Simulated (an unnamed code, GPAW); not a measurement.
**Cutoff, mesh and smearing for a 6-layer slab of Os(0001)**

Aim: the settings at which the work function of a 6-layer slab of Os(0001) stops moving.

Method: unnamed-code plane waves; slab in vacuum with a dipole correction, relaxation, in the first sound run; inputs show where later runs differ, in GPAW 26.7.0 and the unnamed code.

### Step 1. Starting point

The cell holds 6 atoms: 6 Os. Cell: a = 2.740 Å, b = 2.740 Å, c = 28.816 Å, α = 90.0°, β = 90.0°, γ = 60.0°. Vacuum lies along c.

### Step 2. Relaxation

Forces are removed first; all later runs use this geometry. The lowest 3 atoms are held at bulk positions and keep their forces.

Contents of input.yaml:

```yaml
crystal:
  lattice:
    - [2.74, 0.0, 0.0]
    - [1.37, 2.3729096064, 0.0]
    - [0.0, 0.0, 28.81615]
  atoms:
    - { symbol: Os, position: [0.6666666667, 0.6666666667, 0.3123248595] }
    - { symbol: Os, position: [0.0, 0.0, 0.3873949157] }
    - { symbol: Os, position: [0.6666666667, 0.6666666667, 0.4624649719] }
    - { symbol: Os, position: [0.0, 0.0, 0.5375350281] }
    - { symbol: Os, position: [0.6666666667, 0.6666666667, 0.6126050843] }
    - { symbol: Os, position: [0.0, 0.0, 0.6876751405] }
kpoints:
  mp_grid: { grid: [13, 13, 1] }
hamiltonian:
  xc: pbe
scf:
  occupations: { method: fermi_dirac, width: 0.1 }
efield:
  axis: 3
  dipole_correction: true
  ramp_width: 0.05
relax:
  f_tol: 0.02
  max_steps: 60
  constraints: [{ sites: [0, 1, 2] }]
output:
  write_potential: true
  write_density: true
  volumetric_format: npy
```

Run with:

```sh
> dft run input.yaml --threads 4 --pin off --max-ram 8192MiB --backend cpu --events-out ev --progress --plain --runs-dir out
```

Numbers of over 12 decimals in the logs are rounded to 6 here.

The program printed:

```text
Engine: dft, aarch64-unknown-linux-gnu
Pseudopotentials: kind: paw
Pseudopotential: Os, paw, valence charge 16, recommended cutoff 420 eV (normal), Os.paw
Functional definition: PBE
  parameter kappa = 0.804
  parameter beta = 0.066725
  exchange = pbe_x(kappa = kappa, mu = beta*pi^2/3)
  correlation = pbe_c(beta = beta)
Crystal: 6 atoms, lattice volume = 187.356 Å³
Basis set: ecut = 420 eV, 3679 PW (Γ), exchange–correlation on 40×40×400 points (8 copies of the dense FFT grid, shifted against one another)
Bands: 58, of which v1, the nominal top of the filled ones, is band 48 counted from 1 (47 counted from 0)
Symmetry: 6 space group operations
k-points: 21 of 169 (time reversal used)
Non-local potential: Os, projectors of the file, l = 0: 3, l = 1: 2, l = 2: 2, l = 3: 1
PAW form: soft (Blöchl's): semilocal exchange-correlation on the pseudo side does not see the compensation charge
PAW one-centre angular grid: Os, 590 points (default); XC on 64 Gauss nodes
Initial density: superposition of atomic densities (neutral atoms: chi_scale 0, normalization atom), corrected by the library's trained network
Initial wavefunctions: pseudopotential atomic-orbital guess
Functional: x = pbe(κ = 0.804, μ = 0.219515), c = pbe(β = 0.066725)
SCF iter   1: F=—  HF=-68304.887735 eV  |F-HF|=—  |Δ(HF+E_count)|=         —  Δρ=7.44e-3  dr2=6.20e-1  ethr=1.77e-3  p=-0.000 e·Å  D=-1.36e-14 V/Å  ΔV_dip=0.00 eV  dr2_dipole=4.69e-7  V_vac-E_F(+/−)=5.37/5.37 eV  ⟨swp⟩=8.6  Hψ=5890  notcnv=0
efield: sawtooth ramp at fractional position 0.9750 (placed from the atoms, in the widest stretch of the axis that holds none; the zero of the levels goes with the place), width 0.0500; the density the first Hamiltonian is built on has a dipole p = -0.000 e·Å; the dipole correction subtracts the counter field D = -1.36e-14 V/Å, which shifts the + side's vacuum level by +0.00 eV against the − side's; the planar-averaged density in the ramp window peaks in size at 3.4e-5 e/Å³
preconditioner: auto → LDOS  [metal: Δε(μ)=0.035 eV  Ē_g=5.747 eV  σ=0.100 eV  W_gap=0.09  n_scr=22 (ndim 8)  ℏωp=18.8 eV  f_vac=0.498  D(μ)=4.67/eV (n_scr^D=18)  β→1.0]
SCF iter   2: F=—  HF=-68304.893481 eV  |F-HF|=—  |Δ(HF+E_count)|=   5.75e-3  Δρ=2.49e-3  dr2=2.65e-2  ethr=6.46e-4  p=-0.000 e·Å  D=-5.21e-5 V/Å  ΔV_dip=0.00 eV  dr2_dipole=7.65e-6  V_vac-E_F(+/−)=5.35/5.35 eV  ⟨swp⟩=2.2  Hψ=1701  notcnv=0
SCF iter   3: F=—  HF=-68304.889758 eV  |F-HF|=—  |Δ(HF+E_count)|=   3.72e-3  Δρ=1.12e-3  dr2=8.10e-3  ethr=2.76e-5  p=0.000 e·Å  D=5.95e-5 V/Å  ΔV_dip=-0.00 eV  dr2_dipole=7.07e-6  V_vac-E_F(+/−)=5.39/5.39 eV  ⟨swp⟩=3.2  Hψ=2688  notcnv=0
SCF iter   4: F=—  HF=-68304.888184 eV  |F-HF|=—  |Δ(HF+E_count)|=   1.57e-3  Δρ=2.50e-4  dr2=2.04e-4  ethr=8.43e-6  p=-0.000 e·Å  D=-5.64e-6 V/Å  ΔV_dip=0.00 eV  dr2_dipole=8.58e-8  V_vac-E_F(+/−)=5.37/5.37 eV  ⟨swp⟩=2.0  Hψ=1792  notcnv=0
SCF iter   5: F=—  HF=-68304.888159 eV  |F-HF|=—  |Δ(HF+E_count)|=   2.50e-5  Δρ=9.31e-5  dr2=4.07e-5  ethr=2.12e-7  p=0.000 e·Å  D=3.26e-6 V/Å  ΔV_dip=-0.00 eV  dr2_dipole=2.08e-8  V_vac-E_F(+/−)=5.36/5.36 eV  ⟨swp⟩=3.0  Hψ=2433  notcnv=0
SCF iter   6: F=-68304.888155 eV  HF=-68304.888161 eV  |F-HF|=5.42e-6  |Δ(HF+E_count)|=   1.74e-6  Δρ=3.27e-5  dr2=8.84e-6  ethr=1.04e-8  p=0.000 e·Å  D=2.10e-6 V/Å  ΔV_dip=-0.00 eV  dr2_dipole=1.07e-8  V_vac-E_F(+/−)=5.36/5.36 eV  ⟨swp⟩=13.9  Hψ=11755  notcnv=0
SCF 1 converged in 6 iterations: F = -68304.888155 eV  dr2 = 8.84e-6
  Residual-converged pass: ⟨swp⟩=1.0  Hψ=1303  notcnv=0  max |occ|·‖R‖ = 7.0e-9 eV (tolerance 1.0e-8 eV)  dr2=8.84e-6  dr2_onsite=2.42e-8  max |Δocc| = 6.6e-11
  greatest PAW one-centre occupation: 1.000 electrons in one spin orbital (limit 2), on the Os atom at site 1 (counted from 0), in its partial waves of l = 0
relax step   1: F+E_penalty+E_count = -68304.88815538 eV  Δ(F+E_penalty+E_count) = +0.000e0 eV  max|allowed force component| = 9.305e-1 eV/Å  Δτ_max = 0.0000 Å  (6 SCF iters, dr2 threshold 1.00e-5 eV, accepted)
Initial density: handed on by an earlier stage of this run
Initial wavefunctions: those handed on with the density
iter 1 solved again at ethr=2.07e-4 eV; its pass at ethr=3.10e-3 eV (dr2=1.99e-1 eV) is discarded
SCF iter   1: F=—  HF=-68304.856447 eV  |F-HF|=—  |Δ(HF+E_count)|=         —  Δρ=5.63e-3  dr2=1.68e-1  ethr=2.07e-4  p=0.000 e·Å  D=3.66e-6 V/Å  ΔV_dip=-0.00 eV  dr2_dipole=5.04e-2  V_vac-E_F(+/−)=5.34/5.34 eV  ⟨swp⟩=2.0  Hψ=4543  notcnv=0
efield: sawtooth ramp at fractional position 0.9750 (handed on by an earlier solve), width 0.0500; the density the first Hamiltonian is built on has a dipole p = 0.000 e·Å; the dipole correction subtracts the counter field D = 3.66e-6 V/Å, which shifts the + side's vacuum level by -0.00 eV against the − side's; the planar-averaged density in the ramp window peaks in size at 7.0e-6 e/Å³
preconditioner: auto → LDOS  [metal: Δε(μ)=0.097 eV  Ē_g=5.792 eV  σ=0.100 eV  W_gap=0.23  n_scr=22 (ndim 8)  ℏωp=18.8 eV  f_vac=0.500  D(μ)=4.16/eV (n_scr^D=18)  β→1.0]
SCF iter   2: F=—  HF=-68304.859369 eV  |F-HF|=—  |Δ(HF+E_count)|=   2.92e-3  Δρ=3.97e-3  dr2=1.18e-1  ethr=1.75e-4  p=0.007 e·Å  D=7.20e-3 V/Å  ΔV_dip=-0.21 eV  dr2_dipole=5.27e-5  V_vac-E_F(+/−)=5.18/5.39 eV  ⟨swp⟩=2.9  Hψ=2107  notcnv=0
SCF iter   3: F=—  HF=-68304.841371 eV  |F-HF|=—  |Δ(HF+E_count)|=   1.80e-2  Δρ=1.06e-3  dr2=6.28e-3  ethr=1.22e-4  p=0.005 e·Å  D=4.44e-3 V/Å  ΔV_dip=-0.13 eV  dr2_dipole=5.05e-5  V_vac-E_F(+/−)=5.25/5.38 eV  ⟨swp⟩=2.3  Hψ=2025  notcnv=0
SCF iter   4: F=—  HF=-68304.839713 eV  |F-HF|=—  |Δ(HF+E_count)|=   1.66e-3  Δρ=2.44e-4  dr2=1.70e-4  ethr=6.54e-6  p=0.006 e·Å  D=5.32e-3 V/Å  ΔV_dip=-0.15 eV  dr2_dipole=9.05e-7  V_vac-E_F(+/−)=5.24/5.39 eV  ⟨swp⟩=3.0  Hψ=2282  notcnv=0
SCF iter   5: F=—  HF=-68304.839709 eV  |F-HF|=—  |Δ(HF+E_count)|=   4.30e-6  Δρ=1.01e-4  dr2=1.95e-5  ethr=5.64e-8  p=0.006 e·Å  D=5.44e-3 V/Å  ΔV_dip=-0.16 eV  dr2_dipole=2.35e-7  V_vac-E_F(+/−)=5.23/5.39 eV  ⟨swp⟩=12.4  Hψ=12931  notcnv=0
SCF iter   6: F=-68304.839714 eV  HF=-68304.839720 eV  |F-HF|=5.13e-6  |Δ(HF+E_count)|=   1.08e-5  Δρ=4.54e-5  dr2=9.06e-6  ethr=2.03e-8  p=0.006 e·Å  D=5.60e-3 V/Å  ΔV_dip=-0.16 eV  dr2_dipole=1.96e-10  V_vac-E_F(+/−)=5.23/5.39 eV  ⟨swp⟩=13.9  Hψ=11397  notcnv=0
SCF 2 converged in 6 iterations: F = -68304.839714 eV  dr2 = 9.06e-6
  Residual-converged pass: ⟨swp⟩=1.0  Hψ=1302  notcnv=0  max |occ|·‖R‖ = 7.0e-9 eV (tolerance 1.0e-8 eV)  dr2=9.06e-6  dr2_onsite=4.96e-8  max |Δocc| = 7.7e-11
[...]
preconditioner: auto → LDOS  [metal: Δε(μ)=0.054 eV  Ē_g=5.746 eV  σ=0.100 eV  W_gap=0.14  n_scr=22 (ndim 8)  ℏωp=18.8 eV  f_vac=0.497  D(μ)=4.41/eV (n_scr^D=18)  β→1.0]
SCF iter   2: F=—  HF=-68304.936074 eV  |F-HF|=—  |Δ(HF+E_count)|=   1.87e-3  Δρ=1.93e-3  dr2=2.67e-2  ethr=4.37e-5  p=0.002 e·Å  D=1.82e-3 V/Å  ΔV_dip=-0.05 eV  dr2_dipole=7.96e-5  V_vac-E_F(+/−)=5.33/5.38 eV  ⟨swp⟩=3.2  Hψ=2478  notcnv=0
SCF iter   3: F=—  HF=-68304.931814 eV  |F-HF|=—  |Δ(HF+E_count)|=   4.26e-3  Δρ=5.98e-4  dr2=2.08e-3  ethr=2.78e-5  p=0.003 e·Å  D=3.32e-3 V/Å  ΔV_dip=-0.10 eV  dr2_dipole=1.12e-4  V_vac-E_F(+/−)=5.28/5.38 eV  ⟨swp⟩=2.0  Hψ=1837  notcnv=0
SCF iter   4: F=—  HF=-68304.931351 eV  |F-HF|=—  |Δ(HF+E_count)|=   4.63e-4  Δρ=1.27e-4  dr2=6.87e-5  ethr=2.17e-6  p=0.003 e·Å  D=2.82e-3 V/Å  ΔV_dip=-0.08 eV  dr2_dipole=1.55e-5  V_vac-E_F(+/−)=5.29/5.37 eV  ⟨swp⟩=3.0  Hψ=2201  notcnv=0
SCF iter   5: F=—  HF=-68304.931310 eV  |F-HF|=—  |Δ(HF+E_count)|=   4.11e-5  Δρ=5.08e-5  dr2=8.80e-6  ethr=7.16e-8  p=0.003 e·Å  D=2.71e-3 V/Å  ΔV_dip=-0.08 eV  dr2_dipole=6.63e-7  V_vac-E_F(+/−)=5.30/5.37 eV  ⟨swp⟩=2.6  Hψ=2173  notcnv=0
SCF iter   6: F=—  HF=-68304.931311 eV  |F-HF|=—  |Δ(HF+E_count)|=   9.57e-7  Δρ=2.15e-5  dr2=1.83e-6  ethr=9.17e-9  p=0.003 e·Å  D=2.64e-3 V/Å  ΔV_dip=-0.08 eV  dr2_dipole=5.67e-9  V_vac-E_F(+/−)=5.30/5.37 eV  ⟨swp⟩=2.8  Hψ=2198  notcnv=0
SCF iter   7: F=—  HF=-68304.931311 eV  |F-HF|=—  |Δ(HF+E_count)|=   4.49e-7  Δρ=8.56e-6  dr2=3.29e-7  ethr=1.91e-9  p=0.003 e·Å  D=2.60e-3 V/Å  ΔV_dip=-0.07 eV  dr2_dipole=3.24e-10  V_vac-E_F(+/−)=5.30/5.37 eV  ⟨swp⟩=2.3  Hψ=1794  notcnv=0
SCF iter   8: F=-68304.931311 eV  HF=-68304.931311 eV  |F-HF|=9.50e-9  |Δ(HF+E_count)|=   6.46e-8  Δρ=3.27e-6  dr2=5.57e-8  ethr=1.04e-10  p=0.003 e·Å  D=2.58e-3 V/Å  ΔV_dip=-0.07 eV  dr2_dipole=8.01e-10  V_vac-E_F(+/−)=5.30/5.37 eV  ⟨swp⟩=12.1  Hψ=10031  notcnv=0
SCF 3 converged in 8 iterations: F = -68304.931311 eV  dr2 = 5.57e-8
relax step   3: F+E_penalty+E_count = -68304.93131115 eV  Δ(F+E_penalty+E_count) = -4.316e-2 eV  max|allowed force component| = 1.142e-1 eV/Å  Δτ_max = 0.0545 Å  (8 SCF iters, accepted)
[...]
relax step   4: F+E_penalty+E_count = -68304.93191990 eV  Δ(F+E_penalty+E_count) = -6.088e-4 eV  max|allowed force component| = 3.703e-3 eV/Å  Δτ_max = 0.0134 Å  (5 SCF iters, dr2 threshold 8.15e-7 eV, accepted)
iter 1 solved again at ethr=5.30e-10 eV; its pass at ethr=3.10e-3 eV (dr2=5.09e-7 eV) is discarded
SCF iter   1: F=—  HF=-68304.931895 eV  |F-HF|=—  |Δ(HF+E_count)|=         —  Δρ=1.39e-5  dr2=5.09e-7  ethr=5.30e-10  p=0.002 e·Å  D=2.27e-3 V/Å  ΔV_dip=-0.07 eV  dr2_dipole=3.85e-12  V_vac-E_F(+/−)=5.31/5.37 eV  ⟨swp⟩=1.2  Hψ=2992  notcnv=0
efield: sawtooth ramp at fractional position 0.9750 (handed on by an earlier solve), width 0.0500; the density the first Hamiltonian is built on has a dipole p = 0.002 e·Å; the dipole correction subtracts the counter field D = 2.27e-3 V/Å, which shifts the + side's vacuum level by -0.07 eV against the − side's; the planar-averaged density in the ramp window peaks in size at 7.5e-6 e/Å³
preconditioner: auto → LDOS  [metal: Δε(μ)=0.058 eV  Ē_g=5.739 eV  σ=0.100 eV  W_gap=0.14  n_scr=22 (ndim 8)  ℏωp=18.8 eV  f_vac=0.495  D(μ)=4.43/eV (n_scr^D=18)  β→1.0]
SCF iter   2: F=—  HF=-68304.931920 eV  |F-HF|=—  |Δ(HF+E_count)|=   2.56e-5  Δρ=1.25e-5  dr2=1.01e-6  ethr=5.30e-10  p=0.002 e·Å  D=2.29e-3 V/Å  ΔV_dip=-0.07 eV  dr2_dipole=5.71e-9  V_vac-E_F(+/−)=5.31/5.37 eV  ⟨swp⟩=2.4  Hψ=2215  notcnv=0
SCF iter   3: F=-68304.931920 eV  HF=-68304.931920 eV  |F-HF|=2.04e-8  |Δ(HF+E_count)|=   1.69e-7  Δρ=3.39e-6  dr2=5.41e-8  ethr=1.04e-10  p=0.002 e·Å  D=2.28e-3 V/Å  ΔV_dip=-0.07 eV  dr2_dipole=1.71e-9  V_vac-E_F(+/−)=5.31/5.37 eV  ⟨swp⟩=10.4  Hψ=10675  notcnv=0
SCF 5 converged in 3 iterations: F = -68304.931920 eV  dr2 = 5.41e-8
relax step   5: F+E_penalty+E_count = -68304.93192010 eV  Δ(F+E_penalty+E_count) = -2.018e-7 eV  max|allowed force component| = 3.663e-3 eV/Å  Δτ_max = 0.0000 Å  (3 SCF iters, accepted)
NSCF: frozen V_eff on 21 k-points
the band table was solved once a step of the walk had ended and its energy, with any forces and stress, was formed, with the checks that follow a solve (5397 applications of the Hamiltonian). They found nothing against the state; the energy, forces and stress were not computed again (output.eigenvalues in the input reference)
WARN: The output density's exchange-correlation potential varies sharply where the density is thin. Do not read a vacuum level from v_tot or v_xc, or from such a field of the output density. On a cell that repeats whose density bears no net charge and no dipole along the vacuum's axis use v_es (v_loc + v_h of the components); under efield.dipole_correction with no amplitude use v_es + v_field, which holds any externa [...]
SCF converged after 3 iterations
Free energy (F): -68304.931920 eV
Harris-Foulkes:  -68304.931920 eV  (|F-HF|=2.04e-8)
Internal energy: -68304.782392 eV  (E = F + TS)
E sigma→0 (E₀):  -68304.857156 eV
Entropy (-TS):   -0.149528 eV (-24.921 meV/atom)
Fermi energy:    8.757518 eV
Dipole field:    D = 0.002341 V/Å  (p = 0.002424 e·Å, saw-weighted, corrected)
Work function:   Φ+ = 5.3047 eV   Φ− = 5.3722 eV
Levels:          The Fermi level and band energies are counted from a zero that moves with the ramp; work functions are not
--- Per-component energies (eV) ---
  E_band       = -2031.185310
  E_kinetic    = 3365.717668
  E_local      = -192684.154163  (includes V_loc(G=0)·N_el)
  E_nonlocal   = -11.845675
  E_hartree    = 95127.341959
  E_xc         = -1596.818807
  E_vxc        = -1699.641233  (∫ρ·V_xc dr)
  E_paw        = -54070.053316  (= ΣΔE_a)
  E_vpaw       = -1255.949346  (= ΣTr[D̂ρ^β])
  E_aug_tail   = -0.000514  (compensation charges beyond the density's cutoff)
  E_efield     = 0.000003  (sawtooth field / dipole correction)
  E_vefield    = -0.003727  (∫n·V_field dr)
  E_ewald      = 81565.030454
  E_smearing   = -0.149528  (= −TS)
  E_closure    = -0.000000  (closes the sum)
  Σ components = -68304.931920   (vs F -68304.931920, Δ=0.00e0)
--- Forces (eV/Å), atoms counted from 1 ---
  atom   1  Os     0.00000000    -0.00000000     0.85652451
  atom   2  Os    -0.00000000     0.00000000    -0.80551370
  atom   3  Os    -0.00000000    -0.00000000    -0.04649195
  atom   4  Os     0.00000000     0.00000000     0.00088589
  atom   5  Os     0.00000000    -0.00000000    -0.00366280
  atom   6  Os     0.00000000     0.00000000    -0.00182843
  max |Σ_I F_I| component: 8.65e-5 eV/Å
--- Band table (eV; the first three rows and the last of 21) ---
  k-point 0: bands = [... 44 lower, 6.5868, 6.5868, 6.8788, 7.6519, 7.6519, 8.3757, 8.3757, 8.5402, ... 6 higher]
  k-point 1: bands = [... 44 lower, 6.5980, 6.7581, 6.9182, 7.4698, 7.5663, 8.0228, 8.2583, 8.3064, ... 6 higher]
  k-point 2: bands = [... 44 lower, 6.6774, 6.9696, 7.0649, 7.2344, 7.4185, 7.6428, 8.0301, 8.2562, ... 6 higher]
  k-point 20: bands = [... 44 lower, 7.2697, 7.7949, 9.0357, 9.5882, 9.6555, 10.0259, 10.1992, 10.3935, ... 6 higher]
--- Relaxed structure (5 steps of the walk, 4 accepted, 0 SCFs on fresh bases) ---
  F+E_penalty+E_count = -68304.93192010 eV   max|allowed force component| = 3.663e-3 eV/Å
  atoms:
    - { symbol: Os, position: [0.666667, 0.666667, 0.3123248595] }
    - { symbol: Os, position: [0.0, 0.0, 0.3873949157] }
    - { symbol: Os, position: [0.666667, 0.666667, 0.462465] }
    - { symbol: Os, position: [1.3321468750959464e-18, 0, 0.539246] }
    - { symbol: Os, position: [0.666667, 0.666667, 0.614687] }
    - { symbol: Os, position: [-2.6080202157573694e-19, 0, 0.687340] }
```

The job ended after 21 s (4 threads of Arm Neoverse V2, shared host; peak memory 0.58 GiB).

Step by step:

```
step  energy less that of the first step (eV)  largest force component (eV/Å)
   1                                   0.0000                          0.9305
   2                                   0.0484                          1.7456
   3                                  -0.0432                          0.1142
   4                                  -0.0438                          0.0037
   5                                  -0.0438                          0.0037
```

Relaxation step 2 was tried and not accepted.

The run keeps the 6 symmetry operations that it works with, so distortions that break them were not tested.

The atoms that moved most (Å):

```
atom     dx     dy      dz  length
 Os5  0.000  0.000   0.060   0.060
 Os4  0.000  0.000   0.049   0.049
 Os6  0.000  0.000  -0.010   0.010
```

Final coordinates:

```
Os
1.0
     2.74000    0.00000    0.00000
     1.37000    2.37291    0.00000
     0.00000    0.00000   28.81615
Os
6
Cartesian
  2.7400 1.5819 9.0000
  0.0000 0.0000 11.1632
  2.7400 1.5819 13.3265
  0.0000 0.0000 15.5390
  2.7400 1.5819 17.7129
  0.0000 0.0000 19.8065
```

This step gave:

```yaml
free_energy: -68304.9319 eV
smearing_term_ts: 0.1495 eV
symmetry_operations: 6
upper_work_function: 5.305 eV
lower_work_function: 5.372 eV
dipole_along_the_normal: 0.002424 e·Å
dipole_field: 0.002341 V/Å
vacuum_level_above: 14.06 eV
vacuum_level_below: 14.13 eV
```

The electrostatic potential energy of an electron (with the applied field's), less the Fermi level, planar mean oscillates, so the rows of the table below give means over windows of 2.16 Å about each position, cut where the curve ends. Its maxima inside the range that stand out by 2 % of the span (Å: eV): 10.1: -2.78, 12.2: -2.99, 14.4: -2.47, 16.6: -3.04, 18.7: -3.79. Its minima: 8.9: -21.4, 11.1: -22.1, 13.3: -21.9, 15.6: -22.1, 17.7: -22.3, 19.7: -21.6.

Table of electrostatic potential energy of an electron (with the applied field's), less the Fermi level, planar mean by z; means over each step:

z (Å), electrostatic potential energy of an electron (with the applied field's), less the Fermi level, planar mean (eV) and a bar from the least value:
```
     1.08        5.4 ##############################
     3.24        5.4 ##############################
     5.40        5.4 ##############################
     7.56        0.1 ######################
     9.72      -12.7 #
    11.88      -13.0 #
    14.04      -12.5 ##
    16.20      -12.9 #
    18.36      -13.6 
    20.52       -8.4 ########
    22.68        5.2 ##############################
    24.84        5.3 ##############################
    27.00        5.3 ##############################
```

The valence density, planar mean oscillates, so the rows of the table below give means over windows of 2.16 Å about each position, cut where the curve ends. Its maxima inside the range that stand out by 2 % of the span (Å: e/Å³): 8.9: 1.99, 11.1: 2.00, 13.4: 1.99, 15.6: 2.01, 17.7: 2.02, 19.7: 2.00. Its minima: 10.1: 0.420, 12.2: 0.417, 14.4: 0.387, 16.6: 0.415, 18.7: 0.463.

Table of valence density, planar mean by z; means over each step:

z (Å), valence density, planar mean (e/Å³) and a bar:
```
     3.24       0.00 
     5.40       0.00 
     7.56       0.26 #######
     9.72       1.14 #############################
    11.88       1.14 #############################
    14.04       1.10 ############################
    16.20       1.13 #############################
    18.36       1.18 ##############################
    20.52       0.88 ######################
    22.68       0.01 
    24.84       0.00
```

The relaxation lowered the energy of the cell by 0.0438 eV.

(Continued in part 2 of 3.)

[Logs are printed without paths, hosts, clocks, repeated set-up lines and the standing remarks that a program may print on its own settings, such as how far it seeks lower states.]

[Hosts, paths, dates, database ids (printed as entryN), source tags and the programs' standing remarks are cut or masked in the printed files.]
